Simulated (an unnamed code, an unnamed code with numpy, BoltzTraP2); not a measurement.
# RbAgI2 (invented, CuAu-ordered zincblende type): Seebeck coefficient, 300 K against p-type doping, fitted and tested on a withheld row

System: RbAgI2 (invented, CuAu-ordered zincblende type), 1 Rb, 1 Ag and 2 I in the cell, space group P-4m2. Cell as run: a = 5.123, b = 5.123, c = 7.713 Å, angles 90.0, 90.0, 90.0°, 4 atoms. From the study “Carriers in RbAgI2 (invented, CuAu-ordered zincblende type)”.

Method: DFT PBE, scalar-relativistic, plane waves, PAW (unnamed code). Settings shared by all rows: cutoff 420 eV. Semilocal functionals usually give gaps that are too small, and light masses that are too light along with them. Spin–orbit coupling is left out, which can shift and split bands of the heavier elements. The structure was built on a prototype and is not known to exist; its stability against other structures was not tested.

Boltzmann transport in rigid bands with a constant relaxation time, without phonon drag. Mean of the diagonal.

The table, with one value held back:

```tsv
p-type doping (cm⁻³)	Seebeck coefficient, 300 K (μV/K)
1.000e17	876.9
1.000e18	678.6
3.000e18	?
1.000e19	480.6
3.000e19	386.9
1.000e20	286.4
3.000e20	200.0
1.000e21	117.2
```

Fit the rows given and predict the Seebeck coefficient, 300 K at p-type doping = 3.000e18 cm⁻³.

**Law.** For a non-degenerate semiconductor the Seebeck coefficient moves by (k/e) ln 10 = 198 μV/K for each decade of carriers, a straight line in log10 n. Only rows with |S| over 200 μV/K (a picked bound, near the onset of degeneracy) and past any maximum of |S| are used. In symbols, S = c0 + c1 log10 n, with Seebeck coefficient, 300 K in μV/K.

**Fit.** Least squares on 5 rows: the means are 18.6954 for log10 n and 541.88 for the value; the sums about the means are Sxx = 5.76362 and Sxy = -1136.17. So c1 = Sxy/Sxx = -197.127 and c0 = 541.88 − c1 × 18.6954 = 4227.25.

```tsv
p-type doping (cm⁻³)	log10 n	computed	fit	computed − fit
1.000e17	17	876.9	876.09	0.81
1.000e18	18	678.6	678.96	-0.36
1.000e19	19	480.6	481.84	-1.24
3.000e19	19.477	386.9	387.81	-0.91
1.000e20	20	286.4	284.71	1.69
```

The slope is -197 μV/K a decade, 99 % of the non-degenerate 198.

**Prediction.** At p-type doping = 3.000e18 cm⁻³, log10 n = 18.477, so the law predicts 584.93 μV/K. The computed value is 584.0 μV/K, 0.93 below the prediction (0.2 % of it). The row lies between fitted rows, so this is an interpolation. The miss is about equal to the rms residual of the fit, 1.10.

Measured cost of this study's runs, whether or not they are used above (unnamed code, PBE, RbAgI2, 4 atoms, cutoff 420 eV), all on 2 threads of AMD EPYC 9R45 (Zen 5), shared host:

| run | k-mesh | dense mesh | runs | wall time |
| --- | --- | --- | --- | --- |
| SCF | 4×4×4 | – | 1 | 1.9 s |
| cell relaxation | 4×4×4 | – | 1 | 13 s |
| cell relaxation | 6×6×4 | – | 2 | 7.6 to 24 s each |
| SCF, dense-mesh levels and bands, from a saved state | 6×6×4 | 12×12×8 | 1 | 22 s |
| SCF and states at listed k-points, from a saved state | 6×6×4 | – | 3 | 5.5 to 21 s each |

[Launcher and loader lines and one remark on files are left out of these logs.]

[Logs are printed without paths, hosts, clocks, repeated set-up lines and the standing remarks that a program may print on its own settings, such as how far it seeks lower states.]

[Hosts, paths, dates, database ids (printed as entryN), source tags and the programs' standing remarks are cut or masked in the printed files.]
